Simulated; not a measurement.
Entries from a set of simulations; values are calculated unless marked as measured.

## V2NOS MXene monolayer in a perpendicular field

The cell holds 5 atoms: 1 S, 2 V, 1 N and 1 O. Its edges and angles: a = 2.951 Å, b = 2.951 Å, c = 22.797 Å, α = 90.0°, β = 90.0°, γ = 120.0°. Vacuum lies along c.

```xyz
5
Lattice="2.9512 0.0000 0.0000 -1.4756 2.5559 0.0000 0.0000 0.0000 22.7975" Properties=species:S:1:pos:R:3
S     0.0000    1.7039    9.0000
V     1.4756    0.8520   10.6058
N     0.0000    0.0000   11.6924
V     0.0000    1.7039   12.8203
O     1.4756    0.8520   13.7975
```

- method: plane-wave DFT, PBE-D3(BJ), built-in PAW (and 1 further level or step)
- program: unnamed code
- settings of one run: cutoff 420 eV, 18×18×1 k-mesh, smearing width 0.02585 eV, 1 layers, stack V2NOS MXene monolayer
- cost: 4 runs, 2.4 min in all on 2 threads of Intel Xeon Platinum 8559C (Emerald Rapids), shared host (the runs of this entry)
- notes: The program’s warnings: xc potential rough in thin density. There is no gap over 0.03 eV, with or without the field. The first relaxation ran with spin and lost its moment, and the later runs have none; other magnetic states were not tried. The MXene’s terminations sit over the metal atoms of its far layer; the site over carbon or nitrogen, which some compounds prefer, was not run.
- gap without field: none
- work function, upper face: 6.35 eV
- step between the vacuum levels: 1.12 eV
- equivalent conductor thickness, atoms held: 6.37 Å

The induced dipole equals that of a perfect conductor 6.37 Å thick, while the outer atoms lie 4.80 Å apart. The two faces differ: the vacuum level above lies 1.12 eV higher than the one below.

[Logs are printed without paths, hosts, clocks, repeated set-up lines and the standing remarks that a program may print on its own settings, such as how far it seeks lower states.]

[Hosts, paths, dates, database ids (printed as entryN), source tags and the programs' standing remarks are cut or masked in the printed files.]

[Maps of the electrostatic potential energy from the program leave out the sawtooth potential of an applied field or a dipole correction, so their vacuum need not be flat; planar profiles and work functions include it.]
